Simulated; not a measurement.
# Changing one interface of CoSi2/GaP/NiSi2, part 2 of 7

Aim: how does a layer inserted at one face change the conductance of CoSi2/GaP/NiSi2? The lower electrode is CoSi2 fluorite(111) turned by 180 degrees (type B), the upper one NiSi2 fluorite(111); the barrier is GaP zinc blende(111) (whole bilayers). In the first transport cell, after relaxation, the nearest pair of electrode and barrier is Si–P at 2.30 Å, along the normal, at the lower face and Si–Ga at 2.47 Å, along the normal, at the upper one. Added layers are forced onto the same net, whatever their own spacing. All share a net of side 3.843 Å, which strains the lower electrode by +1.4 %, the upper one by +0.1 % and the barrier by -1.4 %, against typed lattice constants near PBE's. The first steps treat the bulk electrodes alone.

PBE DFT, plane waves, PAW files (the session's first sound run).

So far: The starting structure; The strained electrode.

## 3. The strained electrode

System of this step: Si2Ni (NiSi2). It takes space group Fm-3m (No. 225, cubic). The conventional cell has a = 5.432 Å, b = 5.432 Å, c = 5.432 Å, α = 90.00°, β = 90.00°, γ = 90.00°. Nearest to Si lie 4 Ni at 2.35 Å. Nearest to Ni lie 8 Si at 2.35 Å. Farther neighbours are not listed. That group holds within 0.01 Å; judged at 0.001 Å it is R-3m (No. 166).

The electrode is held to the junction's net and relaxed along the normal; its spacing is used for the ideal lead layers.

The input, input.yaml:

```yaml
crystal:
  lattice:
    - [3.843, 0.0, 0.0]
    - [-1.9215, 3.3281356267, 0.0]
    - [0.0, 0.0, 9.3991886476]
  atoms:
    - { symbol: Si, position: [0.0, 0.0, 0.0] }
    - { symbol: Ni, position: [0.3333333333, 0.6666666667, 0.0833333333] }
    - { symbol: Si, position: [0.6666666667, 0.3333333333, 0.1666666667] }
    - { symbol: Si, position: [0.3333333333, 0.6666666667, 0.3333333333] }
    - { symbol: Ni, position: [0.6666666667, 0.3333333333, 0.4166666667] }
    - { symbol: Si, position: [0.0, 0.0, 0.5] }
    - { symbol: Si, position: [0.6666666667, 0.3333333333, 0.6666666667] }
    - { symbol: Ni, position: [0.0, 0.0, 0.75] }
    - { symbol: Si, position: [0.3333333333, 0.6666666667, 0.8333333333] }
kpoints:
  mp_grid: { grid: [12, 12, 3] }
scf:
  occupations: { method: fermi_dirac, width: 0.1 }
  max_iter: 150
hamiltonian:
  xc: pbe
relax:
  f_tol: 0.01
  max_steps: 40
  cell: { fix: [a, b, angles] }
```

Run with:

```sh
dft run input.yaml --threads 8 --pin off --max-ram 24576MiB --backend cpu --events-out ev --progress --plain --runs-dir out
```

Numbers of over 12 decimals in the logs are rounded to 6 here.

What it wrote:

```text
[...]
Crystal: 9 atoms, lattice volume = 120.216 Å³
Basis set: ecut = 420 eV, 2287 PW (Γ), exchange–correlation on 54×54×128 points (8 copies of the dense FFT grid, shifted against one another)
Bands: 48, of which v1, the nominal top of the filled ones, is band 39 counted from 1 (38 counted from 0)
Symmetry: 36 space group operations
[...]
k-points: 50 of 432
[...]
SCF iter   1: F=—  HF=-21337.252443 eV  |F-HF|=—  |Δ(HF+E_count)|=         —  Δρ=1.04e-2  dr2=9.29e-2  ethr=1.77e-3  ⟨swp⟩=7.6  Hψ=10321  notcnv=0  defer=1
[...]
SCF iter   8: F=-21337.242048 eV  HF=-21337.242048 eV  |F-HF|=4.49e-9  |Δ(HF+E_count)|=   1.44e-7  Δρ=2.90e-6  dr2=1.67e-8  ethr=1.28e-10  ⟨swp⟩=4.1  Hψ=8502  notcnv=0
SCF 1 converged in 8 iterations: F = -21337.242048 eV  dr2 = 1.67e-8
[...]
relax step   1: F+E_penalty+E_count = -21337.24204804 eV  Δ(F+E_penalty+E_count) = +0.000e0 eV  max|allowed force component| = 2.228e-2 eV/Å  Δτ_max = 0.0000 Å  P = +1.008 GPa  Ω = 120.216 Å³  fix = [a, b, alpha, beta, gamma]  reactions: a +0.457, b +0.457 GPa  (8 SCF iters, dr2 threshold 1.00e-7 eV, accepted)
Crystal: 9 atoms, lattice volume = 120.791 Å³
Basis set: ecut = 420 eV, 2311 PW (Γ), exchange–correlation on 54×54×128 points (8 copies of the dense FFT grid, shifted against one another)
[...]
SCF iter   6: F=-21337.247877 eV  HF=-21337.247877 eV  |F-HF|=2.40e-9  |Δ(HF+E_count)|=   1.95e-7  Δρ=7.04e-6  dr2=5.53e-8  ethr=5.58e-10  ⟨swp⟩=2.9  Hψ=8661  notcnv=0
SCF 2 converged in 6 iterations: F = -21337.247877 eV  dr2 = 5.53e-8
relax step   2: F+E_penalty+E_count = -21337.24787663 eV  Δ(F+E_penalty+E_count) = -5.829e-3 eV  max|allowed force component| = 1.345e-2 eV/Å  Δτ_max = 0.0045 Å  P = +0.314 GPa  Ω = 120.791 Å³  energy of the carried Pulay correction = -1.570e-4 eV  fix = [a, b, alpha, beta, gamma]  reactions: a -0.007, b -0.007 GPa  (6 SCF iters, dr2 threshold 9.00e-7 eV, accepted)
Crystal: 9 atoms, lattice volume = 121.287 Å³
Basis set: ecut = 420 eV, 2335 PW (Γ), exchange–correlation on 54×54×128 points (8 copies of the dense FFT grid, shifted against one another)
[...]
SCF iter   6: F=-21337.249419 eV  HF=-21337.249419 eV  |F-HF|=2.47e-9  |Δ(HF+E_count)|=   1.64e-7  Δρ=6.91e-6  dr2=5.11e-8  ethr=4.33e-10  ⟨swp⟩=2.9  Hψ=8559  notcnv=0
SCF 3 converged in 6 iterations: F = -21337.249419 eV  dr2 = 5.11e-8
relax step   3: F+E_penalty+E_count = -21337.24941935 eV  Δ(F+E_penalty+E_count) = -1.543e-3 eV  max|allowed force component| = 9.540e-4 eV/Å  Δτ_max = 0.0043 Å  P = -0.267 GPa  Ω = 121.287 Å³  energy of the carried Pulay correction = -2.920e-4 eV  fix = [a, b, alpha, beta, gamma]  reactions: a -0.404, b -0.404 GPa  (6 SCF iters, dr2 threshold 9.00e-7 eV, accepted)
[...]
SCF iter   6: F=-21337.249720 eV  HF=-21337.249720 eV  |F-HF|=7.28e-12  |Δ(HF+E_count)|=  5.64e-10  Δρ=9.84e-8  dr2=1.44e-11  ethr=1.00e-12  ⟨swp⟩=3.0  Hψ=9622  notcnv=0
SCF 4 converged in 6 iterations: F = -21337.249720 eV  dr2 = 1.44e-11
relax step   4: F+E_penalty+E_count = -21337.24972045 eV  Δ(F+E_penalty+E_count) = -3.011e-4 eV  max|allowed force component| = 9.941e-4 eV/Å  Δτ_max = 0.0000 Å  P = -0.266 GPa  Ω = 121.287 Å³  fix = [a, b, alpha, beta, gamma]  reactions: a -0.404, b -0.404 GPa  stress off target by 9.97e-3 GPa on what of the cell is left free  SCF on the basis re-selected at this cell (its energy is not comparable with the rows above)  (6 SCF iters)
basis re-selected at this cell: Δ(F+E_penalty+E_count) = -3.011e-4 eV, ΔP = +0.001 GPa vs the last step (what re-selecting the basis moved, of the pressure what is left beyond the Pulay correction that the steps carried, after the strain that the cell walked since its last selection, with what the two solves' SCF thresholds leave and, on support functions, any second-order correction that the steps lacked; it is no m [...]
SCF converged after 6 iterations
Free energy (F): -21337.249720 eV
[...]
Internal energy: -21337.160718 eV  (E = F + TS)
E sigma→0 (E₀):  -21337.205219 eV
Entropy (-TS):   -0.089002 eV (-9.889 meV/atom)
Fermi energy:    12.835525 eV
[...]
--- Forces (eV/Å), atoms counted from 1 ---
  atom   1  Si     0.00000000     0.00000000    -0.00099406
  atom   2  Ni    -0.00000000    -0.00000000     0.00000000
  atom   3  Si     0.00000000    -0.00000000     0.00099406
  atom   4  Si    -0.00000000     0.00000000    -0.00099406
  atom   5  Ni     0.00000000     0.00000000     0.00000000
  atom   6  Si    -0.00000000    -0.00000000     0.00099406
  atom   7  Si     0.00000000     0.00000000    -0.00099406
  atom   8  Ni     0.00000000     0.00000000     0.00000000
  atom   9  Si    -0.00000000    -0.00000000     0.00099406
  max |Σ_I F_I| component: 4.63e-17 eV/Å
--- Stress (GPa, compression-positive) ---
       -0.403823      -0.000000       0.000000
       -0.000000      -0.403823       0.000000
       -0.000000       0.000000       0.009970
  P = ⅓ Tr σ = -0.2659 GPa (-2.659 kbar)
--- Relaxed structure (3 steps of the walk, 3 accepted, 1 SCFs on fresh bases) ---
[...]
cell:  # Å, volume = 121.2873 Å³
    - [3.843000, 0, 0]
    - [-1.921500, 3.328136, 0]
    - [0, 0, 9.482960]
  atoms:
    - { symbol: Si, position: [0, 0, -0.000941466] }
    - { symbol: Ni, position: [0.333333, 0.666667, 0.083333] }
    - { symbol: Si, position: [0.666667, 0.333333, 0.167608] }
    - { symbol: Si, position: [0.333333, 0.666667, 0.332392] }
    - { symbol: Ni, position: [0.666667, 0.333333, 0.416667] }
    - { symbol: Si, position: [0, 0, 0.500941] }
    - { symbol: Si, position: [0.666667, 0.333333, 0.665725] }
    - { symbol: Ni, position: [0, 0, 0.75] }
    - { symbol: Si, position: [0.333333, 0.666667, 0.834275] }
```

The job ended after 7.9 s (8 threads of Arm Neoverse V2, shared host; peak memory 0.73 GiB; 58 s of CPU time).

This run has no spin polarisation, although Ni can carry a moment.

Step by step:

```
step  energy less that of the first step (eV)  largest force component (eV/Å)  pressure (GPa)  volume (Å³)
   1                                   0.0000                          0.0223            1.01       120.22
   2                                  -0.0058                          0.0134            0.31       120.79
   3                                  -0.0074                          0.0010           -0.27       121.29
  4*                                  -0.0077                          0.0010           -0.27       121.29
```

Relaxation steps marked * repeat the geometry before them on a plane-wave basis chosen anew for their cell, so energy and pressure can jump there.

The run keeps the 36 symmetry operations that it works with, so distortions that break them were not tested.

```
     cell as run  before  after  change
           a (Å)   3.843  3.843  -0.0 %
           b (Å)   3.843  3.843  -0.0 %
           c (Å)   9.399  9.483  +0.9 %
volume (Å³/atom)   13.36  13.48  +0.9 %
```

The relaxed structure:

```cif
data_structure
_symmetry_space_group_name_H-M 'P 1'
_symmetry_Int_Tables_number 1
_cell_length_a 3.8430
_cell_length_b 3.8430
_cell_length_c 9.4830
_cell_angle_alpha 90.000
_cell_angle_beta 90.000
_cell_angle_gamma 120.000
_cell_volume 121.29
loop_
_atom_site_label
_atom_site_type_symbol
_atom_site_fract_x
_atom_site_fract_y
_atom_site_fract_z
_atom_site_occupancy
Si1 Si 0.00000 0.00000 0.99906 1
Ni2 Ni 0.33333 0.66667 0.08333 1
Si3 Si 0.66667 0.33333 0.16761 1
Si4 Si 0.33333 0.66667 0.33239 1
Ni5 Ni 0.66667 0.33333 0.41667 1
Si6 Si 0.00000 0.00000 0.50094 1
Si7 Si 0.66667 0.33333 0.66573 1
Ni8 Ni 0.00000 0.00000 0.75000 1
Si9 Si 0.33333 0.66667 0.83427 1
```

Numbers from this step:

| Item | Value |
| --- | --- |
| free energy | -21337.2497 eV |
| Fermi energy | 12.84 eV |
| pressure | -0.2659 GPa |

The relaxation ends with a largest force component of 9.9e-4 eV/Å.

## 4. Relaxation, 14 atoms

System of this step: CoSi2/GaP/NiSi2. The cell holds 14 atoms: 6 Si, 1 Co, 3 P, 3 Ga and 1 Ni. Its edges and angles: a = 3.843 Å, b = 3.843 Å, c = 34.033 Å, α = 90.0°, β = 90.0°, γ = 120.0°. Vacuum lies along c.

Tunnelling depends exponentially on distance, so the interfaces are relaxed first. A short slab in vacuum serves: only the barrier and the layers next to it are taken over, and later cells can add or drop layers in the barrier's middle. The dipole correction removes the field that unlike faces would set up across the vacuum.

The input, input.yaml:

```yaml
crystal:
  lattice:
    - [3.843, 0.0, 0.0]
    - [-1.9215, 3.3281356267, 0.0]
    - [0.0, 0.0, 34.0334817511]
  atoms:
    - { symbol: Si, position: [0.66666667, 0.33333333, 0.235062638] }
    - { symbol: Si, position: [0.0, 0.0, 0.2800823956] }
    - { symbol: Co, position: [0.66666667, 0.33333333, 0.3025922744] }
    - { symbol: Si, position: [0.33333333, 0.66666667, 0.3251021533] }
    - { symbol: P, position: [0.33333333, 0.66666667, 0.3906258636] }
    - { symbol: Ga, position: [0.66666667, 0.33333333, 0.4142172092] }
    - { symbol: P, position: [0.66666667, 0.33333333, 0.484991246] }
    - { symbol: Ga, position: [0.0, 0.0, 0.5085825916] }
    - { symbol: P, position: [0.0, 0.0, 0.5793566284] }
    - { symbol: Ga, position: [0.33333333, 0.66666667, 0.602947974] }
    - { symbol: Si, position: [0.33333333, 0.66666667, 0.6728791088] }
    - { symbol: Ni, position: [0.66666667, 0.33333333, 0.6958936721] }
    - { symbol: Si, position: [0.0, 0.0, 0.7189082354] }
    - { symbol: Si, position: [0.66666667, 0.33333333, 0.764937362] }
kpoints:
  mp_grid: { grid: [8, 8, 1] }
scf:
  occupations: { method: fermi_dirac, width: 0.1 }
  max_iter: 150
hamiltonian:
  xc: pbe
efield:
  axis: 3
  dipole_correction: true
relax:
  f_tol: 0.04
  max_steps: 60
output:
  forces: true
```

What it wrote:

```text
[...]
Crystal: 14 atoms, lattice volume = 435.289 Å³
Basis set: ecut = 420 eV, 8501 PW (Γ), exchange–correlation on 54×54×480 points (8 copies of the dense FFT grid, shifted against one another)
Bands: 71, of which v1, the nominal top of the filled ones, is band 57 counted from 1 (56 counted from 0)
Symmetry: 6 space group operations
[...]
k-points: 10 of 64 (time reversal used)
[...]
SCF iter   1: F=—  HF=-28397.477577 eV  |F-HF|=—  |Δ(HF+E_count)|=         —  Δρ=4.86e-3  dr2=3.22e0  ethr=1.77e-3  p=0.024 e·Å  D=1.01e-2 V/Å  ΔV_dip=-0.34 eV  dr2_dipole=2.42e0  V_vac-E_F(+/−)=4.72/5.06 eV  ⟨swp⟩=10.2  Hψ=3839  notcnv=0  defer=5
efield: sawtooth ramp at fractional position 0.9500 (placed from the atoms, in the widest stretch of the axis that holds none; the zero of the levels goes with the place), width 0.1000; the density the first Hamiltonian is built on has a dipole p = 0.024 e·Å; the dipole correction subtracts the counter field D = 1.01e-2 V/Å, which shifts the + side's vacuum level by -0.34 eV against the − side's; the planar-averaged density in the ramp window peaks in size at 2.8e-5 e/Å³
[...]
SCF iter   2: F=—  HF=-28397.457698 eV  |F-HF|=—  |Δ(HF+E_count)|=   1.99e-2  Δρ=8.59e-3  dr2=2.59e-1  ethr=1.77e-3  p=0.013 e·Å  D=5.40e-3 V/Å  ΔV_dip=-0.18 eV  dr2_dipole=1.05e-2  V_vac-E_F(+/−)=5.06/5.25 eV  ⟨swp⟩=2.1  Hψ=934  notcnv=0  defer=17
[...]
SCF iter   8: F=-28397.437889 eV  HF=-28397.437896 eV  |F-HF|=7.03e-6  |Δ(HF+E_count)|=   3.69e-6  Δρ=2.21e-5  dr2=1.11e-5  ethr=3.54e-8  p=0.016 e·Å  D=6.45e-3 V/Å  ΔV_dip=-0.22 eV  dr2_dipole=1.72e-6  V_vac-E_F(+/−)=5.10/5.32 eV  ⟨swp⟩=3.9  Hψ=2981  notcnv=0
SCF 1 converged in 8 iterations: F = -28397.437889 eV  dr2 = 1.11e-5
[...]
relax step   1: F+E_penalty+E_count = -28397.43788930 eV  Δ(F+E_penalty+E_count) = +0.000e0 eV  max|allowed force component| = 1.043e0 eV/Å  Δτ_max = 0.0000 Å  (8 SCF iters, dr2 threshold 4.00e-5 eV, accepted)
[...]
SCF iter   1: F=—  HF=-28397.566918 eV  |F-HF|=—  |Δ(HF+E_count)|=         —  Δρ=6.12e-3  dr2=3.12e-1  ethr=2.73e-4  p=0.016 e·Å  D=6.45e-3 V/Å  ΔV_dip=-0.22 eV  dr2_dipole=6.70e-4  V_vac-E_F(+/−)=5.08/5.30 eV  ⟨swp⟩=1.5  Hψ=2546  notcnv=0  defer=21
efield: sawtooth ramp at fractional position 0.9500 (handed on by an earlier solve), width 0.1000; the density the first Hamiltonian is built on has a dipole p = 0.016 e·Å; the dipole correction subtracts the counter field D = 6.45e-3 V/Å, which shifts the + side's vacuum level by -0.22 eV against the − side's; the planar-averaged density in the ramp window peaks in size at 5.7e-6 e/Å³
[...]
SCF iter   2: F=—  HF=-28397.548160 eV  |F-HF|=—  |Δ(HF+E_count)|=   1.88e-2  Δρ=4.10e-3  dr2=7.40e-2  ethr=2.73e-4  p=0.016 e·Å  D=6.83e-3 V/Å  ΔV_dip=-0.23 eV  dr2_dipole=8.23e-3  V_vac-E_F(+/−)=5.05/5.28 eV  ⟨swp⟩=2.4  Hψ=1110  notcnv=0  defer=21
[...]
SCF iter   8: F=-28397.535400 eV  HF=-28397.535420 eV  |F-HF|=2.03e-5  |Δ(HF+E_count)|=   1.26e-5  Δρ=4.01e-5  dr2=2.04e-5  ethr=6.02e-8  p=0.016 e·Å  D=6.84e-3 V/Å  ΔV_dip=-0.23 eV  dr2_dipole=1.35e-5  V_vac-E_F(+/−)=5.12/5.35 eV  ⟨swp⟩=3.5  Hψ=2796  notcnv=0
SCF 2 converged in 8 iterations: F = -28397.535400 eV  dr2 = 2.04e-5
relax step   2: F+E_penalty+E_count = -28397.53540009 eV  Δ(F+E_penalty+E_count) = -9.751e-2 eV  max|allowed force component| = 7.188e-1 eV/Å  Δτ_max = 0.0869 Å  (8 SCF iters, dr2 threshold 6.80e-5 eV, accepted)
SCF iter   1: F=—  HF=-28397.605849 eV  |F-HF|=—  |Δ(HF+E_count)|=         —  Δρ=5.05e-3  dr2=2.27e-1  ethr=1.11e-3  p=0.016 e·Å  D=6.84e-3 V/Å  ΔV_dip=-0.23 eV  dr2_dipole=1.80e-3  V_vac-E_F(+/−)=5.11/5.34 eV  ⟨swp⟩=4.9  Hψ=1589  notcnv=0  defer=25
[...]
SCF iter   8: F=-28397.579930 eV  HF=-28397.579961 eV  |F-HF|=3.02e-5  |Δ(HF+E_count)|=   1.17e-6  Δρ=5.03e-5  dr2=2.17e-5  ethr=2.86e-8  p=0.020 e·Å  D=8.11e-3 V/Å  ΔV_dip=-0.28 eV  dr2_dipole=1.58e-5  V_vac-E_F(+/−)=5.14/5.41 eV  ⟨swp⟩=4.7  Hψ=2384  notcnv=0
SCF 3 converged in 8 iterations: F = -28397.579930 eV  dr2 = 2.17e-5
relax step   3: F+E_penalty+E_count = -28397.57993036 eV  Δ(F+E_penalty+E_count) = -4.453e-2 eV  max|allowed force component| = 1.857e-1 eV/Å  Δτ_max = 0.0852 Å  (8 SCF iters, dr2 threshold 3.23e-5 eV, accepted)
[...]
relax step   4: F+E_penalty+E_count = -28397.58654653 eV  Δ(F+E_penalty+E_count) = -6.616e-3 eV  max|allowed force component| = 6.819e-2 eV/Å  Δτ_max = 0.0683 Å  (8 SCF iters, dr2 threshold 2.30e-6 eV, accepted)
SCF iter   1: F=—  HF=-28397.587894 eV  |F-HF|=—  |Δ(HF+E_count)|=         —  Δρ=1.08e-3  dr2=1.10e-2  ethr=4.64e-5  p=0.020 e·Å  D=8.43e-3 V/Å  ΔV_dip=-0.29 eV  dr2_dipole=6.56e-3  V_vac-E_F(+/−)=5.12/5.41 eV  ⟨swp⟩=2.0  Hψ=1309  notcnv=0  defer=21
[...]
SCF iter   8: F=-28397.587545 eV  HF=-28397.587545 eV  |F-HF|=4.01e-8  |Δ(HF+E_count)|=   9.83e-8  Δρ=2.19e-6  dr2=8.50e-8  ethr=8.85e-11  p=0.020 e·Å  D=8.39e-3 V/Å  ΔV_dip=-0.29 eV  dr2_dipole=2.80e-8  V_vac-E_F(+/−)=5.12/5.41 eV  ⟨swp⟩=3.9  Hψ=2912  notcnv=0
SCF 5 converged in 8 iterations: F = -28397.587545 eV  dr2 = 8.50e-8
relax step   5: F+E_penalty+E_count = -28397.58754524 eV  Δ(F+E_penalty+E_count) = -9.987e-4 eV  max|allowed force component| = 4.330e-3 eV/Å  Δτ_max = 0.0163 Å  (8 SCF iters, accepted)
SCF converged after 8 iterations
Free energy (F): -28397.587545 eV
[...]
Internal energy: -28397.368803 eV  (E = F + TS)
E sigma→0 (E₀):  -28397.478174 eV
Entropy (-TS):   -0.218742 eV (-15.624 meV/atom)
Fermi energy:    2.600973 eV
Dipole field:    D = 0.008543 V/Å  (p = 0.020552 e·Å, saw-weighted, corrected)
Work function:   Φ+ = 5.1167 eV   Φ− = 5.4075 eV
Levels:          The Fermi level and band energies are counted from a zero that moves with the ramp; work functions are not
[...]
--- Forces (eV/Å), atoms counted from 1 ---
  atom   1  Si    -0.00000000    -0.00000000    -0.00115810
  atom   2  Si     0.00000000     0.00000000    -0.00433335
  atom   3  Co    -0.00000000    -0.00000000     0.00092063
  atom   4  Si     0.00000000     0.00000000     0.00395144
  atom   5  P      0.00000000    -0.00000000     0.00249548
  atom   6  Ga    -0.00000000     0.00000000    -0.00199832
  atom   7  P      0.00000000    -0.00000000     0.00113195
  atom   8  Ga     0.00000000     0.00000000    -0.00123914
  atom   9  P      0.00000000    -0.00000000     0.00078483
  atom  10  Ga     0.00000000     0.00000000    -0.00042475
  atom  11  Si     0.00000000     0.00000000     0.00156057
  atom  12  Ni    -0.00000000     0.00000000    -0.00087201
  atom  13  Si     0.00000000     0.00000000     0.00070552
  atom  14  Si     0.00000000     0.00000000    -0.00156990
  max |Σ_I F_I| component: 4.51e-5 eV/Å
--- Relaxed structure (5 steps of the walk, 5 accepted, 0 SCFs on fresh bases) ---
  F+E_penalty+E_count = -28397.58754524 eV   max|allowed force component| = 4.330e-3 eV/Å
  atoms:
    - { symbol: Si, position: [0.666667, 0.333333, 0.232956] }
    - { symbol: Si, position: [-1.4803798101410756e-17, -3.700743411970604e-17, 0.281013] }
    - { symbol: Co, position: [0.666667, 0.333333, 0.297327] }
    - { symbol: Si, position: [0.333333, 0.666667, 0.322945] }
    - { symbol: P, position: [0.333333, 0.666667, 0.390515] }
    - { symbol: Ga, position: [0.666667, 0.333333, 0.414729] }
    - { symbol: P, position: [0.666667, 0.333333, 0.484709] }
    - { symbol: Ga, position: [-1.5723526363388253e-17, -3.700743411970596e-17, 0.508703] }
    - { symbol: P, position: [-1.655503346360437e-17, -3.700743411970603e-17, 0.578745] }
    - { symbol: Ga, position: [0.333333, 0.666667, 0.602654] }
    - { symbol: Si, position: [0.333333, 0.666667, 0.675259] }
    - { symbol: Ni, position: [0.666667, 0.333333, 0.698229] }
[...]
- { symbol: Si, position: [0.666667, 0.333333, 0.765683] }
```

Wall time 17 s (8 threads); peak memory 1.6 GiB.

This run has no spin polarisation, although Co and Ni can carry a moment.

Relaxation path:

```csv
step,energy less that of the first step (eV),largest force component (eV/Å)
1,0.0000,1.0430
2,-0.0975,0.7188
3,-0.1420,0.1857
4,-0.1487,0.0682
5,-0.1497,0.0043
```

The run keeps the 6 symmetry operations that it works with, so distortions that break them were not tested.

The atoms that moved most (Å):

| atom | dx | dy | dz | length |
| --- | --- | --- | --- | --- |
| Co3 | 0.000 | 0.000 | -0.179 | 0.179 |
| Si13 | 0.000 | 0.000 | 0.129 | 0.129 |
| Si11 | 0.000 | 0.000 | 0.081 | 0.081 |
| Ni12 | 0.000 | 0.000 | 0.079 | 0.079 |
| Si4 | 0.000 | 0.000 | -0.073 | 0.073 |
| Si1 | 0.000 | 0.000 | -0.072 | 0.072 |
| Si2 | 0.000 | 0.000 | 0.032 | 0.032 |
| Si14 | 0.000 | 0.000 | 0.025 | 0.025 |

The relaxed structure:

```cif
data_structure
_symmetry_space_group_name_H-M 'P 1'
_symmetry_Int_Tables_number 1
_cell_length_a 3.8430
_cell_length_b 3.8430
_cell_length_c 34.0335
_cell_angle_alpha 90.000
_cell_angle_beta 90.000
_cell_angle_gamma 120.000
_cell_volume 435.29
loop_
_atom_site_label
_atom_site_type_symbol
_atom_site_fract_x
_atom_site_fract_y
_atom_site_fract_z
_atom_site_occupancy
Si1 Si 0.66667 0.33333 0.23296 1
Si2 Si 0.00000 0.00000 0.28101 1
Co3 Co 0.66667 0.33333 0.29733 1
Si4 Si 0.33333 0.66667 0.32294 1
P5 P 0.33333 0.66667 0.39052 1
Ga6 Ga 0.66667 0.33333 0.41473 1
P7 P 0.66667 0.33333 0.48471 1
Ga8 Ga 0.00000 0.00000 0.50870 1
P9 P 0.00000 0.00000 0.57874 1
Ga10 Ga 0.33333 0.66667 0.60265 1
Si11 Si 0.33333 0.66667 0.67526 1
Ni12 Ni 0.66667 0.33333 0.69823 1
Si13 Si 0.00000 0.00000 0.72271 1
Si14 Si 0.66667 0.33333 0.76568 1
```

This step gave:

```
free energy               : -28397.5875 eV
Fermi energy              : 2.601 eV
work function, upper face : 5.117 eV
work function, lower face : 5.407 eV
dipole moment             : 0.02055 e·Å
dipole field              : 0.008543 V/Å
```

The largest force component on a free atom ends at 0.0043 eV/Å. The work functions of the outer faces are 5.41 and 5.12 eV.

(Part 2 of 7 ends here.)

[Logs are printed without paths, hosts, clocks, repeated set-up lines and the standing remarks that a program may print on its own settings, such as how far it seeks lower states.]

[Hosts, paths, dates, database ids (printed as entryN), source tags and the programs' standing remarks are cut or masked in the printed files.]
